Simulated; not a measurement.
**BeAgH3 (built on the sites of a database entry of NaBeH3): converging a phonon calculation**

How do the frequencies of BeAgH3 (built on the sites of a database entry of NaBeH3) move with q mesh, k mesh and cutoff?

Main program and level: unnamed code; DFT PBEsol, scalar-relativistic, plane waves, PAW.

The structure was built from a prototype and need not be the compound's stable phase.

## (1) The starting structure

It takes space group Pm-3m (No. 221, cubic). The conventional cell has a = 3.346 Å, b = 3.346 Å, c = 3.346 Å, α = 90.00°, β = 90.00°, γ = 90.00°. Nearest to Ag lie 12 H at 2.37 Å. Be has 6 H at 1.67 Å nearest. H has 2 Be at 1.67 Å nearest. Farther neighbours are not listed.

As a file:

```cif
data_structure
_symmetry_space_group_name_H-M 'Pm-3m'
_symmetry_Int_Tables_number 221
_cell_length_a 3.3459
_cell_length_b 3.3459
_cell_length_c 3.3459
_cell_angle_alpha 90.000
_cell_angle_beta 90.000
_cell_angle_gamma 90.000
_cell_volume 37.46
loop_
_atom_site_label
_atom_site_type_symbol
_atom_site_symmetry_multiplicity
_atom_site_Wyckoff_symbol
_atom_site_fract_x
_atom_site_fract_y
_atom_site_fract_z
_atom_site_occupancy
Ag1 Ag 1 b 0.50000 0.50000 0.50000 1
Be1 Be 1 a 0.00000 0.00000 0.00000 1
H1 H 3 d 0.00000 0.00000 0.50000 1
```

## (2) Relaxing to small forces for the phonons

Phonons need a cell at rest on their own settings, so the relaxation is repeated with tight tolerances on forces and stress, using the mesh and the filling of the phonon run that follows.

input.yaml reads:

```yaml
crystal:
  lattice:
    - [3.3459306007, 0.0, 0.0]
    - [0.0, 3.3459306007, 0.0]
    - [0.0, 0.0, 3.3459306007]
  atoms:
    - { symbol: Ag, position: [0.5, 0.5, 0.5] }
    - { symbol: Be, position: [0.0, 0.0, 0.0] }
    - { symbol: H, position: [0.0, 0.0, 0.5] }
    - { symbol: H, position: [0.5, 0.0, 0.0] }
    - { symbol: H, position: [0.0, 0.5, 0.0] }
kpoints:
  mp_grid: { grid: [12, 12, 12] }
hamiltonian:
  xc: pbesol
scf:
  occupations: { method: methfessel_paxton, width: 0.2 }
output:
  forces: true
  stress: true
  eigenvalues: true
relax:
  adjacent_minimum: "off"
  f_tol: 0.001
  max_steps: 60
  cell: { stress_tol: 0.01 }
```

On the command line:

```console
> dft run input.yaml --threads 4 --pin off --max-ram 14336MiB --backend cpu --events-out ev --progress --plain --runs-dir out
```

Numbers of over 12 decimals in the logs are rounded to 6 here.

What it wrote:

```text
Engine: dft, x86_64-unknown-linux-gnu
Pseudopotentials: kind: paw
Pseudopotential: Ag, paw, valence charge 19, recommended cutoff 420 eV (normal), Ag.paw
Pseudopotential: Be, paw, valence charge 2, recommended cutoff 420 eV (normal), Be.paw
Pseudopotential: H, paw, valence charge 1, recommended cutoff 420 eV (normal), H.paw
Functional definition: PBEsol
  exchange = pbesol_x
[...]
F+E_penalty+E_count = -7657.19134713 eV   max|allowed force component| = 1.184e-29 eV/Å   (the final SCF, on the basis selected at the relaxed cell)
  cell:  # Å, volume = 37.4692 Å³
    - [3.346249, 0, 0.0]
    - [0, 3.346249, 0]
    - [0.0, 0, 3.346249]
  atoms:
    - { symbol: Ag, position: [0.5, 0.5, 0.5] }
    - { symbol: Be, position: [0, 0, 0] }
    - { symbol: H, position: [0, 0, 0.5] }
    - { symbol: H, position: [0.5, 0, 0] }
    - { symbol: H, position: [0, 0.5, 0] }
[key lines of the parts left out:]
SCF converged after 4 iterations
Free energy (F): -7657.191347 eV
Fermi energy:    10.662913 eV
P = ⅓ Tr σ = -0.0065 GPa (-0.065 kbar)
```

It took 2.5 s on 4 threads of Intel Xeon Platinum 8259CL at 2.50GHz (Skylake/Cascade Lake), shared host; peak memory 0.43 GiB; 8.3 s of CPU time.

Little changed from the start: no atom moved by 0.005 Å and no cell edge by 0.1 %.

Numbers from this step:

* pressure: -0.006456 GPa
* volume per atom: 7.494 Å³
* gap on the k-mesh: 0 eV

The forces vanish by symmetry and the pressure is -0.006 GPa, within the tolerances set. The cell now holds 7.49 Å³/atom.

## (3) The dispersion

Stability and thermal properties need the whole zone. Linear response on a 4×4×4 q mesh gives force constants as far as a supercell of that size would.

input.yaml reads:

```yaml
crystal:
  lattice:
    - [3.3462488596, 0.0, 0.0]
    - [0.0, 3.3462488596, 0.0]
    - [0.0, 0.0, 3.3462488596]
  atoms:
    - { symbol: Ag, position: [0.5, 0.5, 0.5] }
    - { symbol: Be, position: [0.0, 0.0, 0.0] }
    - { symbol: H, position: [0.0, 0.0, 0.5] }
    - { symbol: H, position: [0.5, 0.0, 0.0] }
    - { symbol: H, position: [0.0, 0.5, 0.0] }
kpoints:
  mp_grid: { grid: [12, 12, 12] }
hamiltonian:
  xc: pbesol
scf:
  occupations: { method: methfessel_paxton, width: 0.2 }
output:
  eigenvalues: true
phonons:
  method: dfpt
  qmesh: [4, 4, 4]
  temperatures: { t_max: 1000, t_step: 50 }
  qpath:
    path:
      - [[0.0, 0.0, 0.0], [0.0, 0.5, 0.0], [0.5, 0.5, 0.0], [0.0, 0.0, 0.0], [0.5, 0.5, 0.5], [0.0, 0.5, 0.0]]
      - [[0.5, 0.5, 0.5], [0.5, 0.5, 0.0]]
    npoints: 10
```

What it wrote:

```text
[...]
Crystal: 5 atoms, lattice volume = 37.469 Å³
Basis set: ecut = 420 eV, 739 PW (Γ), exchange–correlation on 48×48×48 points (8 copies of the dense FFT grid, shifted against one another)
Bands: 17, of which v1, the nominal top of the filled ones, is band 12 counted from 1 (11 counted from 0)
Symmetry: 48 space group operations
k-points: 84 of 1728
[...]
SCF iter   1: F=—  HF=-7657.191466 eV  |F-HF|=—  |Δ(HF+E_count)|=         —  Δρ=2.37e-3  dr2=9.89e-4  ethr=1.77e-3  ⟨swp⟩=5.0  Hψ=7101  notcnv=0
[...]
SCF iter   7: F=-7657.191347 eV  HF=-7657.191347 eV  |F-HF|=1.82e-12  |Δ(HF+E_count)|=  1.46e-11  S|Δr|=    0.00e0  Δρ=8.37e-8  dr2=1.20e-12  ethr=1.00e-12  ⟨swp⟩=5.0  Hψ=6528  notcnv=0
SCF 1 converged in 7 iterations: F = -7657.191347 eV  dr2 = 1.20e-12
[...]
SCF iter   3: F=-7657.191347 eV  HF=-7657.191347 eV  |F-HF|=1.82e-12  |Δ(HF+E_count)|=  1.82e-12  S|Δr|=    0.00e0  Δρ=4.93e-8  dr2=3.19e-13  ethr=1.00e-12  ⟨swp⟩=1.0  Hψ=3203  notcnv=0
SCF 2 converged in 3 iterations: F = -7657.191347 eV  dr2 = 3.19e-13
phonons: the bands overlap, so this run is a metal and interpolates without the dipole-dipole term. If the crystal is really an insulator or semiconductor, its LO-TO splitting is missing
NSCF: frozen V_eff on 84 k-points
[...]
DFPT response loops at q = (0, 0, 0) (fractional): preconditioner auto → Kerker (q_TF=auto, 2.533 Å⁻¹) (partly filled bands, converged f_vac=0.000); β = 1.00, the filter's whole step (`scf.mixing.beta` (0.50) is not read by the response loops under this deck's `scf.mixing.preconditioner`; to damp them name `kerker` or `kerker_dos`, under which they read `scf.mixing.beta`, and type it under 1.00, their step now; both keys bind the ground state too); Broyden in place of MSR1
[...]
SCF converged after 7 iterations
[...]
Free energy (F): -7657.191347 eV
[...]
Internal energy: -7657.191453 eV  (E = F + TS)
E sigma→0 (E₀):  -7657.191374 eV
Entropy (-TS):   0.000106 eV (0.021 meV/atom)
Fermi energy:    10.662913 eV
[...]
--- Band table (eV; the first three rows and the last of 84) ---
  k-point 0: bands = [... 8 lower, 6.2790, 6.2790, 10.8339, 10.8339, 12.2903, 12.2903, 12.2903, 16.3502, ... 1 higher]
  k-point 1: bands = [... 8 lower, 6.2330, 6.2821, 9.9615, 10.7631, 12.4217, 12.4217, 13.1017, 16.6009, ... 1 higher]
  k-point 2: bands = [... 8 lower, 6.1132, 6.2909, 8.7645, 10.5657, 12.7958, 12.7958, 14.0335, 17.4538, ... 1 higher]
  k-point 83: bands = [... 8 lower, 6.6953, 9.0321, 9.0321, 9.0321, 10.4517, 12.2280, 12.2280, 12.2280, ... 1 higher]
--- Phonons (Γ-DFPT): 4 representative perturbations + reference (Σ response iterations 13) ---
  ASR residual: 3.949e-5 → 0.000e0 eV/Å²; symmetrization residual: 9.278e-7 eV/Å²
  ASR residual per site (eV/Å²): 2.23e-5 3.95e-5 5.89e-6 5.89e-6 5.89e-6
  Γ frequencies (cm⁻¹): -467.18 -467.18 -467.18 0.00 0.00 0.00 66.33 66.33 66.33 683.31 683.31 683.31 1058.29 1058.29 1058.29
--- Phonons (arbitrary-q DFPT): 10 irreducible q on the 4×4×4 mesh ---
  q = [0.0000, 0.0000, 0.0000] (star 1, of the zone-centre solve; hermiticity 9.63e-7, symmetrization 1.33e-11): -467.18 -467.18 -467.18 0.00 0.00 0.00 66.33 66.33 66.33 683.31 683.31 683.31 1058.29 1058.29 1058.29
  q = [0.0000, 0.0000, 0.2500] (star 6, 9 solved perturbations in 4536 linear systems a pass and spin channel, the states on 588 of 1728 k-point pairs; hermiticity 4.43e-7, symmetrization 2.47e-12): -319.49 -319.49 -47.95 -47.95 -18.50 95.43 95.43 171.19 662.69 662.69 702.36 838.51 1034.21 1034.21 1169.76
[...]
q = [0.0000, 0.2500, -0.5000] (star 12, 15 solved perturbations on 588 of 1728 k-point pairs; hermiticity 7.24e-7, symmetrization 5.05e-9): -375.41 -77.61 -62.77 -52.78 68.41 260.11 271.63 361.40 417.14 621.52 813.27 881.09 928.53 965.22 1372.36
[...]
sum rule: each row above includes the acoustic sum rule's correction from the zone centre's row sums; it moved no ω² by more than (1.26 cm⁻¹)²
  mesh force constants: q→R imaginary residual 1.88e-18; ASR residual 3.949e-5 → 0.000e0 eV/Å²; symmetrization residual 3.109e-15 eV/Å²
  interpolated dispersion: 62 rows × 15 modes
  density of states and harmonic sums: on the 20×20×20 q-mesh, interpolated from the force constants of a 4×4×4 supercell (no non-analytic term)
  largest difference from the sums on the solved wave vectors: F 4.36e-2 eV, S 6.81e-5 and C_V 2.46e-5 eV/K
  zero-point energy: 0.419113 eV/cell   skipped modes (ω ≤ 0): 1392, of them read as no rigid motion or as one in doubt: 1389 (4.825e0 modes/cell left out, lowest -895.61 cm⁻¹)   left out of the sums: 3.22e-1 of the cell's modes: C_V's classical limit lies that fraction below 3 k_B per atom; for a crystal, a wire or a layer, F and S can be off by more, and a phonons.interpolated_qmesh denser along its periods is the remedy for the sampling
```

It took 8.6 min on 4 threads; peak memory 2.5 GiB; 33 min of CPU time.

This step gave:

```yaml
sum_rule_residual_before_enforcement: 3.95e-5 eV/Å²
lowest_frequency_on_the_path: -895.6 cm⁻¹
point_group: m-3m
highest_frequency_on_the_path_or_at_a_solved_wavevector: 1570 cm⁻¹
highest_optical_mode_at_the_zone_centre_no_lo_to_term: 1058 cm⁻¹
lowest_optical_zone_centre_mode: -467.2 cm⁻¹
lowest_mode_on_the_q_mesh_acoustic_modes_at_gamma_apart: -895.6 cm⁻¹
```

Frequencies (cm⁻¹) solved at each irreducible wavevector; negative means imaginary. Frequencies by wavevector, by row:

```tsv
q in reciprocal lattice units	star	mode 1	mode 2	mode 3	mode 4	mode 13	mode 14	mode 15
0 0 0	1	-467.2	-467.2	-467.2	0	1058	1058	1058
0 0 0.25	6	-319.5	-319.5	-48	-48	1034	1034	1170
0 0 -0.5	3	-128.5	-128.5	-74.1	-74.1	1006	1006	1228
0 0.25 0.25	12	-423	-102.5	-58.1	-53.5	953.6	1004	1308
0 0.25 -0.5	12	-375.4	-77.6	-62.8	-52.8	928.5	965.2	1372
0 -0.5 -0.5	3	-895.6	-160.8	-80.5	-69.8	889.6	946.9	1460
0.25 0.25 0.25	8	-410.1	-410.1	-63.4	-63.4	949.4	949.4	1398
0.25 0.25 -0.5	12	-375.5	-365.1	-313.9	-71.5	926.9	945.3	1454
0.25 -0.5 -0.5	6	-815.2	-361.9	-361.9	-73.4	941.3	981.2	1517
-0.5 -0.5 -0.5	1	-774.7	-774.7	-774.7	-70	997.6	997.6	1570
```

Interpolated from a 4×4×4 q mesh. The phonon branches at the labelled points (cm⁻¹):

```tsv
point	branch 1	branch 2	branch 3	branch 4	branch 12	branch 13	branch 14	branch 15
Γ	-467	-467	-467	0	683	1058	1058	1058
halfway	-320	-320	-48	-48	838	1034	1034	1170
X	-128	-128	-74	-74	902	1006	1006	1228
halfway	-375	-78	-63	-53	881	928	965	1372
M	-896	-161	-80	-70	833	890	947	1460
halfway	-423	-102	-58	-54	900	954	1004	1308
Γ	-467	-467	-467	0	683	1058	1058	1058
halfway	-410	-410	-63	-63	912	949	949	1398
R	-775	-775	-775	-70	998	998	998	1570
halfway	-376	-365	-314	-71	912	927	945	1454
X	-128	-128	-74	-74	902	1006	1006	1228
jump to R	-775	-775	-775	-70	998	998	998	1570
halfway	-815	-362	-362	-73	941	941	981	1517
M	-896	-161	-80	-70	833	890	947	1460
```

Symmetry leaves 10 wavevectors to solve. The lowest mode among them, the acoustic zeros apart, lies at q = (0, -0.5, -0.5) and is imaginary, 895.6i cm⁻¹, so the energy falls along it.

## (4) Another q mesh, q mesh 2×2×2

The q mesh is changed to 2×2×2, to see how far the force constants must reach.

input.yaml, as its differences from that of step 3:

```diff
@@ -21,3 +21,3 @@
   method: dfpt
-  qmesh: [4, 4, 4]
+  qmesh: [2, 2, 2]
   temperatures: { t_max: 1000, t_step: 50 }
```

What it wrote:

```text
[...]
Crystal: 5 atoms, lattice volume = 37.469 Å³
Basis set: ecut = 420 eV, 739 PW (Γ), exchange–correlation on 48×48×48 points (8 copies of the dense FFT grid, shifted against one another)
Bands: 17, of which v1, the nominal top of the filled ones, is band 12 counted from 1 (11 counted from 0)
Symmetry: 48 space group operations
k-points: 84 of 1728
[...]
k-point 83: bands = [... 8 lower, 6.6953, 9.0321, 9.0321, 9.0321, 10.4517, 12.2280, 12.2280, 12.2280, ... 1 higher]
[...]
ASR residual: 3.949e-5 → 0.000e0 eV/Å²; symmetrization residual: 9.278e-7 eV/Å²
  ASR residual per site (eV/Å²): 2.23e-5 3.95e-5 5.89e-6 5.89e-6 5.89e-6
[...]
--- Phonons (arbitrary-q DFPT): 4 irreducible q on the 2×2×2 mesh ---
[...]
interpolated dispersion: 62 rows × 15 modes
[...]
[key lines of the parts left out:]
SCF converged after 7 iterations
Free energy (F): -7657.191347 eV
Fermi energy:    10.662913 eV
```

Run time: 90 s. Hardware: 4 threads; peak memory 0.88 GiB.

Frequencies (cm⁻¹) solved at each irreducible wavevector; negative means imaginary. Frequencies by wavevector, by row:

```tsv
q in reciprocal lattice units	star	mode 1	mode 2	mode 3	mode 4	mode 13	mode 14	mode 15
0 0 0	1	-467.2	-467.2	-467.2	0	1058	1058	1058
0 0 -0.5	3	-128.5	-128.5	-74.1	-74.1	1006	1006	1228
0 -0.5 -0.5	3	-895.6	-160.8	-80.5	-69.8	889.6	946.9	1460
-0.5 -0.5 -0.5	1	-774.7	-774.7	-774.7	-70	997.6	997.6	1570
```

## (5) Another q mesh, q mesh 3×3×3

The q mesh is changed to 3×3×3, to see how far the force constants must reach.

input.yaml, as its differences from that of step 4:

```diff
@@ -21,3 +21,3 @@
   method: dfpt
-  qmesh: [2, 2, 2]
+  qmesh: [3, 3, 3]
   temperatures: { t_max: 1000, t_step: 50 }
```

What it wrote:

```text
[...]
Crystal: 5 atoms, lattice volume = 37.469 Å³
Basis set: ecut = 420 eV, 739 PW (Γ), exchange–correlation on 48×48×48 points (8 copies of the dense FFT grid, shifted against one another)
Bands: 17, of which v1, the nominal top of the filled ones, is band 12 counted from 1 (11 counted from 0)
Symmetry: 48 space group operations
k-points: 84 of 1728
[...]
k-point 83: bands = [... 8 lower, 6.6953, 9.0321, 9.0321, 9.0321, 10.4517, 12.2280, 12.2280, 12.2280, ... 1 higher]
[...]
ASR residual: 3.949e-5 → 0.000e0 eV/Å²; symmetrization residual: 9.278e-7 eV/Å²
  ASR residual per site (eV/Å²): 2.23e-5 3.95e-5 5.89e-6 5.89e-6 5.89e-6
[...]
--- Phonons (arbitrary-q DFPT): 4 irreducible q on the 3×3×3 mesh ---
[...]
interpolated dispersion: 62 rows × 15 modes
[...]
[key lines of the parts left out:]
SCF converged after 7 iterations
Free energy (F): -7657.191347 eV
Fermi energy:    10.662913 eV
```

The job ended after 3.4 min (4 threads; peak memory 2.5 GiB).

This step gave:

```
lowest frequency on the path                            : -656.1 cm⁻¹
highest frequency on the path or at a solved wavevector : 1557 cm⁻¹
lowest mode on the q mesh (acoustic modes at Γ apart)   : -514.1 cm⁻¹
```

## (6) Another k mesh, k-mesh 4×4×4, q mesh 2×2×2

The k mesh is changed to 4×4×4 on a small fixed q mesh, to find the coarsest that serves.

input.yaml, as its differences from that of step 5:

```diff
@@ -12,3 +12,3 @@
 kpoints:
-  mp_grid: { grid: [12, 12, 12] }
+  mp_grid: { grid: [4, 4, 4] }
 hamiltonian:
@@ -21,3 +21,3 @@
   method: dfpt
-  qmesh: [3, 3, 3]
+  qmesh: [2, 2, 2]
   temperatures: { t_max: 1000, t_step: 50 }
```

What it wrote:

```text
[...]
Crystal: 5 atoms, lattice volume = 37.469 Å³
Basis set: ecut = 420 eV, 739 PW (Γ), exchange–correlation on 48×48×48 points (8 copies of the dense FFT grid, shifted against one another)
Bands: 17, of which v1, the nominal top of the filled ones, is band 12 counted from 1 (11 counted from 0)
Symmetry: 48 space group operations
k-points: 10 of 64
[...]
SCF iter   1: F=—  HF=-7657.163836 eV  |F-HF|=—  |Δ(HF+E_count)|=         —  Δρ=2.75e-3  dr2=1.10e-3  ethr=1.77e-3  ⟨swp⟩=5.2  Hψ=835  notcnv=0
[...]
SCF iter   7: F=-7657.163610 eV  HF=-7657.163610 eV  |F-HF|=2.73e-12  |Δ(HF+E_count)|=  3.73e-10  S|Δr|=    0.00e0  Δρ=2.14e-7  dr2=6.57e-12  ethr=1.00e-12  ⟨swp⟩=5.0  Hψ=821  notcnv=0
SCF 1 converged in 7 iterations: F = -7657.163610 eV  dr2 = 6.57e-12
[...]
SCF iter   3: F=-7657.163610 eV  HF=-7657.163610 eV  |F-HF|=1.82e-12  |Δ(HF+E_count)|=  5.46e-12  S|Δr|=    0.00e0  Δρ=5.24e-8  dr2=4.16e-13  ethr=1.00e-12  ⟨swp⟩=1.0  Hψ=380  notcnv=0
SCF 2 converged in 3 iterations: F = -7657.163610 eV  dr2 = 4.16e-13
[...]
SCF converged after 7 iterations
[...]
Free energy (F): -7657.163610 eV
[...]
Internal energy: -7657.163829 eV  (E = F + TS)
E sigma→0 (E₀):  -7657.163665 eV
Entropy (-TS):   0.000219 eV (0.044 meV/atom)
Fermi energy:    10.613397 eV
[...]
--- Band table (eV; the first three rows and the last of 10) ---
  k-point 0: bands = [... 8 lower, 6.2758, 6.2758, 10.8227, 10.8227, 12.2902, 12.2902, 12.2902, 16.3486, ... 1 higher]
  k-point 1: bands = [... 8 lower, 5.9581, 6.2996, 7.8193, 10.2734, 13.3607, 13.3607, 14.5789, 18.8330, ... 1 higher]
  k-point 2: bands = [... 8 lower, 5.6851, 6.3236, 7.0114, 9.6587, 14.9980, 14.9980, 15.2484, 18.6415, ... 1 higher]
  k-point 9: bands = [... 8 lower, 6.6900, 9.0262, 9.0262, 9.0262, 10.4524, 12.2260, 12.2260, 12.2260, ... 1 higher]
[...]
ASR residual: 5.015e-5 → 0.000e0 eV/Å²; symmetrization residual: 8.503e-7 eV/Å²
  ASR residual per site (eV/Å²): 3.10e-5 3.15e-5 5.01e-5 5.01e-5 5.01e-5
[...]
--- Phonons (arbitrary-q DFPT): 4 irreducible q on the 2×2×2 mesh ---
[...]
interpolated dispersion: 62 rows × 15 modes
[...]
```

The job ended after 14 s (4 threads; peak memory 0.48 GiB).

The run finished; it serves as a test, and its numbers are not taken as the result.

## (7) Another k mesh, k-mesh 6×6×6, q mesh 2×2×2

The k mesh is changed to 6×6×6 on a small fixed q mesh, to find the coarsest that serves.

input.yaml, as its differences from that of step 6:

```diff
@@ -12,3 +12,3 @@
 kpoints:
-  mp_grid: { grid: [4, 4, 4] }
+  mp_grid: { grid: [6, 6, 6] }
 hamiltonian:
```

What it wrote:

```text
[...]
Crystal: 5 atoms, lattice volume = 37.469 Å³
Basis set: ecut = 420 eV, 739 PW (Γ), exchange–correlation on 48×48×48 points (8 copies of the dense FFT grid, shifted against one another)
Bands: 17, of which v1, the nominal top of the filled ones, is band 12 counted from 1 (11 counted from 0)
Symmetry: 48 space group operations
k-points: 20 of 216
[...]
SCF iter   1: F=—  HF=-7657.189466 eV  |F-HF|=—  |Δ(HF+E_count)|=         —  Δρ=2.30e-3  dr2=8.31e-4  ethr=1.77e-3  ⟨swp⟩=5.0  Hψ=1670  notcnv=0
[...]
SCF iter   7: F=-7657.189385 eV  HF=-7657.189385 eV  |F-HF|=2.73e-12  |Δ(HF+E_count)|=   1.04e-9  S|Δr|=    0.00e0  Δρ=1.88e-7  dr2=7.11e-12  ethr=1.00e-12  ⟨swp⟩=5.5  Hψ=1688  notcnv=0
SCF 1 converged in 7 iterations: F = -7657.189385 eV  dr2 = 7.11e-12
[...]
SCF iter   3: F=-7657.189385 eV  HF=-7657.189385 eV  |F-HF|=1.82e-12  |Δ(HF+E_count)|=  5.46e-12  S|Δr|=    0.00e0  Δρ=4.03e-8  dr2=2.34e-13  ethr=1.00e-12  ⟨swp⟩=1.0  Hψ=760  notcnv=0
SCF 2 converged in 3 iterations: F = -7657.189385 eV  dr2 = 2.34e-13
[...]
SCF converged after 7 iterations
[...]
Free energy (F): -7657.189385 eV
[...]
Internal energy: -7657.188640 eV  (E = F + TS)
E sigma→0 (E₀):  -7657.189199 eV
Entropy (-TS):   -0.000745 eV (-0.149 meV/atom)
Fermi energy:    10.668056 eV
[...]
--- Band table (eV; the first three rows and the last of 20) ---
  k-point 0: bands = [... 8 lower, 6.2860, 6.2860, 10.8286, 10.8286, 12.2865, 12.2865, 12.2865, 16.3500, ... 1 higher]
  k-point 1: bands = [... 8 lower, 6.1200, 6.2979, 8.7626, 10.5599, 12.7922, 12.7922, 14.0296, 17.4516, ... 1 higher]
  k-point 2: bands = [... 8 lower, 5.8263, 6.3219, 7.2868, 9.9810, 14.0352, 14.0352, 14.9209, 19.7384, ... 1 higher]
  k-point 19: bands = [... 8 lower, 6.7026, 9.0328, 9.0328, 9.0328, 10.4458, 12.2288, 12.2288, 12.2288, ... 1 higher]
[...]
ASR residual: 5.074e-5 → 0.000e0 eV/Å²; symmetrization residual: 7.166e-7 eV/Å²
  ASR residual per site (eV/Å²): 1.38e-5 2.63e-5 5.07e-5 5.07e-5 5.07e-5
[...]
--- Phonons (arbitrary-q DFPT): 4 irreducible q on the 2×2×2 mesh ---
[...]
interpolated dispersion: 62 rows × 15 modes
[...]
```

Run time: 25 s. Hardware: 4 threads; peak memory 0.52 GiB; 85 s of CPU time.

The run finished; it serves as a test, and its numbers are not taken as the result.

[end of part 1 of 3]

[Logs are printed without paths, hosts, clocks, repeated set-up lines and the standing remarks that a program may print on its own settings, such as how far it seeks lower states.]

[Hosts, paths, dates, database ids (printed as entryN), source tags and the programs' standing remarks are cut or masked in the printed files.]
